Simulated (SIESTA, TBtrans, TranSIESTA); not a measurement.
# Green-function transport: 4 layers of Au in Al(111), on the host's in-plane sites (partly relaxed at zero bias, lead layers held), part 3 of 6

Aim: the current through 4 layers of Au in Al(111), on the host's in-plane sites (partly relaxed at zero bias, lead layers held) as the bias grows, with the potential solved under bias. The current runs along the third cell vector; the first and last atoms are layers of the leads.

SIESTA 5.4.2, TranSIESTA 5.4.2 and TBtrans 5.4.2; PBE, numerical atomic orbitals (SZP), PseudoDojo norm-conserving files converted to PSML; periodic bulk run (the session's first sound run).

So far. Step 3 (One principal layer of the lead): SIESTA lists orbital radii in bohr. The longest on the lead's atoms, 7.97 bohr, is 4.22 Å, so two such orbitals overlap up to 8.43 Å; the nearest atoms of layers two apart are 9.47 Å apart. The projectors of the pseudopotentials let the Hamiltonian reach a little farther than the overlap. Step 4 (The junction at zero bias, case first run): The open region is not held to a fixed charge; it ends 0.0029 electron under neutrality, which is small.

### 5. Transmission at zero bias, case first run

This step: PBE, numerical atomic orbitals (SZP), PseudoDojo norm-conserving files converted to PSML; open system by non-equilibrium Green functions (TBtrans 5.4.2).

T(E) comes from the Green function of the saved Hamiltonian with both leads attached, energy by energy.

Input file TBT.fdf:

```
TS.Voltage 0 eV
%block TBT.k
  18 0 0 0.0
  0 18 0 0.0
  0 0 1 0.0
%endblock TBT.k
%block TBT.Contour.line
  from -1.02 eV to 1.02 eV
  delta 0.04 eV
  method mid-rule
%endblock TBT.Contour.line
TBT.T.Bulk true
TBT.DOS.Gf true
TBT.T.Eig 0
TBT.Elecs.Eta 0.0001 eV
%include DEV.fdf
```

Command:

```sh
> OMP_NUM_THREADS=1 mpirun -n 4 tbtrans TBT.fdf > main.tbt0.out
```

What it wrote:

```text
[set-up: chosen lines alone; mixer, timer, moment and ruler lines and repeats of a warning are left out throughout]
                           *  WELCOME TO TBtrans  *
reinit: Reading from file TBT.fdf
reinit: System Label: DEV
tbt: Number of transport k-points = 164
tbt: Electronic temperature (reference)             =  300.0000 K
tbt: No applied bias
tbt:           >> Electrodes <<
tbt: >> Left
tbt:   Chemical shift                               =    0.000000 eV
tbt:   Electronic temperature                       =  300.000000 K
tbt:   Electrode self-energy imaginary Eta          =  0.1000E-03 eV
tbt: >> Right
tbt:   Chemical shift                               =    0.000000 eV
tbt:   Electronic temperature                       =  300.000000 K
tbt:   Electrode self-energy imaginary Eta          =  0.1000E-03 eV
ts:              >> TBtrans contour <<
 Left principal cell is extending out with 384 elements:
    Atom 3 connects with atom 1
    Orbital 25 connects with orbital 7
    Hamiltonian value: |H(25,4408)|@R=2 =  0.108E-06 eV
    Overlap          :  S(25,4408)|@R=2 =   0.00
 Right principal cell is extending out with 384 elements:
    Atom 1 connects with atom 3
    Orbital 7 connects with orbital 25
    Hamiltonian value: |H(7,6802)|@R=-2 =  0.108E-06 eV
    Overlap          :  S(7,6802)|@R=-2 =   0.00
Region (12): [A]-device
  [ 4 -- 15 ]
  [ 1 -- 3 ]
  [ 4 -- 6 ]
  [ 16 -- 18 ]
  [ 12 -- 15 ]
Region (4): [TRI] device region
tbt: [memory] sum of electrode and sparse: 6.570 MB
tbt: Estimated file size of DEV.TBT.nc: 5.785 MB
[...]
Currents (ensure entire Fermi function window):
Left -> Right, V [V] / I [A]:  0.00000     V /  0.00000     A
Left -> Right, V [V] / P [W]:  0.00000     V /  0.00000     W
```

Wall time 11 s (4 MPI ranks of Arm Neoverse V2, shared host); peak memory 0.18 GiB.

Numbers from this step:

```
transmission at the Fermi level : 0.5857
open channels of the lead       : 1.299
conductance                     : 0.5918 G₀
conductance per area            : 6.49e14 S/m²
```

One spin. Transmission against energy, zero at the Fermi level:

```csv
energy (eV),transmission
-1.000,0.554
-0.960,0.570
-0.880,0.583
-0.840,0.585
-0.800,0.588
-0.720,0.590
-0.680,0.572
-0.640,0.573
-0.560,0.563
-0.520,0.560
-0.440,0.557
-0.400,0.563
-0.360,0.572
-0.280,0.581
-0.240,0.591
-0.200,0.587
-0.160,0.597
-0.120,0.582
-0.080,0.586
-0.040,0.584
0.000,0.586
0.040,0.596
0.080,0.626
0.120,0.636
0.200,0.667
0.240,0.691
0.280,0.686
0.360,0.669
0.400,0.661
0.440,0.689
0.480,0.690
0.520,0.679
0.560,0.676
0.640,0.674
0.680,0.694
0.720,0.677
0.800,0.691
0.840,0.702
0.880,0.701
0.960,0.690
1.000,0.690
```

At the mean Fermi level; k in fractions of b1, b2. Transmission by k, the first 40 of 164 rows:

```
      k1         k2    weight         t
 -0.4444   6.92e-18  0.006173    0.1832
 -0.3889  -4.27e-18  0.006173    0.9952
 -0.3333   5.19e-18  0.006173    0.8902
 -0.2778  -6.00e-18  0.006173     0.719
 -0.2222   3.46e-18  0.006173    0.8595
 -0.1667   2.59e-18  0.006173    0.9687
 -0.1111   1.73e-18  0.006173    0.4944
-0.05556   8.65e-19  0.006173    0.2316
       0          0  0.003086    0.1732
     0.5  -1.21e-17  0.003086    0.4661
 -0.4444    0.05556  0.006173     0.439
 -0.3889    0.05556  0.006173    0.9735
 -0.3333    0.05556  0.006173    0.9984
 -0.2778    0.05556  0.006173    0.7163
 -0.2222    0.05556  0.006173    0.7533
 -0.1667    0.05556  0.006173    0.9546
 -0.1111    0.05556  0.006173    0.8296
-0.05556    0.05556  0.006173    0.3922
       0    0.05556  0.006173    0.2316
 0.05556    0.05556  0.006173    0.2316
  0.1111    0.05556  0.006173    0.3922
  0.1667    0.05556  0.006173    0.8296
  0.2222    0.05556  0.006173    0.9546
  0.2778    0.05556  0.006173    0.7533
  0.3333    0.05556  0.006173    0.7162
  0.3889    0.05556  0.006173    0.9984
  0.4444    0.05556  0.006173    0.9734
     0.5    0.05556  0.006173    0.4389
 -0.4444     0.1111  0.006173   0.05944
 -0.3889     0.1111  0.006173  0.003035
 -0.3333     0.1111  0.006173    0.9995
 -0.2778     0.1111  0.006173    0.9068
 -0.2222     0.1111  0.006173    0.7765
 -0.1667     0.1111  0.006173    0.7853
 -0.1111     0.1111  0.006173    0.9805
-0.05556     0.1111  0.006173    0.8296
       0     0.1111  0.006173    0.4944
 0.05556     0.1111  0.006173    0.3922
  0.1111     0.1111  0.006173    0.4944
  0.1667     0.1111  0.006173    0.8296
```

Mulliken DOS an atom, one spin over height of the atomic layer and energy from the Fermi level.

Ten even steps from '_' (0.105 states/eV) to '@' (0.503 states/eV), each cell a mean:
```
--::::________::::------
--::::________::::------
::::::________::::::::::
------..____..------::::
::::::________::::::::::
::::::________::::::::::
::::::__....__::::::::::
::::::________::::::::::
::::::__....__::::::::::
::::..__....__..::::::::
::::..________..::::::::
::::::________::::::::::
::::..________..::::::::
::::..________..::::::::
::::::..____..::::::::::
::::::________....::::::
**++@@--____..--::::::::
::..::________::..::::::
::::::..____..::..::::::
::::++::......==::::::::
....::__....__::........
..::::__::::__::::......
```
Columns: height of the atomic layer (Å) from 8.18 to 34.7 (not evenly spaced); rows upwards: energy from the Fermi level (eV) from -1 to 1.

One spin. Open channels of the lead against energy, zero at the Fermi level:

energy (eV), open channels of the lead and a bar from the least value:
```
   -1.000       1.24 ###
   -0.960       1.21 
   -0.880       1.21 
   -0.840       1.24 ###
   -0.800       1.24 ###
   -0.720       1.28 ######
   -0.680       1.24 ###
   -0.640       1.24 ###
   -0.560       1.24 ###
   -0.520       1.24 ###
   -0.440       1.26 ####
   -0.400       1.24 ###
   -0.360       1.24 ###
   -0.280       1.21 
   -0.240       1.28 ######
   -0.200       1.26 ####
   -0.120       1.37 #############
   -0.080       1.37 #############
   -0.040       1.37 #############
    0.000       1.30 #######
    0.040       1.30 #######
    0.080       1.37 #############
    0.120       1.37 #############
    0.200       1.43 #################
    0.240       1.41 ################
    0.280       1.41 ################
    0.360       1.48 #####################
    0.400       1.45 ###################
    0.440       1.48 #####################
    0.520       1.48 #####################
    0.560       1.48 #####################
    0.640       1.48 #####################
    0.680       1.48 #####################
    0.720       1.48 #####################
    0.800       1.48 #####################
    0.840       1.52 ########################
    0.880       1.60 ##############################
    0.960       1.54 ##########################
    1.000       1.54 ##########################
```

One spin; device region. Table of density of states, device by energy, zero at the Fermi level; read off at these points:

energy (eV), density of states, device (states/eV) and a bar from the least value:
```
   -1.000       2.14 ##
   -0.920       2.05 #
   -0.880       2.00 
   -0.800       2.01 
   -0.760       3.14 #################
   -0.720       2.10 ##
   -0.640       2.10 ##
   -0.600       2.06 #
   -0.520       2.13 ##
   -0.480       3.97 ##############################
   -0.440       2.01 
   -0.360       2.13 ##
   -0.320       2.19 ###
   -0.240       2.13 ##
   -0.160       2.15 ##
   -0.120       2.14 ##
   -0.040       2.10 ##
    0.000       1.99 
    0.040       2.03 #
    0.120       2.10 ##
    0.160       2.12 ##
    0.240       2.23 ####
    0.320       2.11 ##
    0.360       2.12 ##
    0.440       2.34 #####
    0.520       2.08 #
    0.600       2.08 #
    0.640       2.08 #
    0.680       2.74 ###########
    0.720       2.11 ##
    0.800       2.21 ###
    0.880       2.35 ######
    0.920       2.42 #######
    1.000       2.27 ####
```

The conductance is 0.592 G0. By hand: With G0 = 2e²/h = 77.48 µS, G = 0.592 × 77.48 µS = 45.8 µS, a resistance of 21.8 kΩ a cell. Per area that is a resistance of 0.00154 Ω µm², or 0.856 fΩ m² once the contact resistance of the lead's 1.330 channels (thermal mean) is taken off.

(Continued in part 4 of 6.)

[Logs are printed without paths, hosts, clocks, repeated set-up lines and the standing remarks that a program may print on its own settings, such as how far it seeks lower states.]

[Hosts, paths, dates, database ids (printed as entryN), source tags and the programs' standing remarks are cut or masked in the printed files.]

[The hand estimate by Mott's formula is printed only where it lies within 25 % of the full integral.]
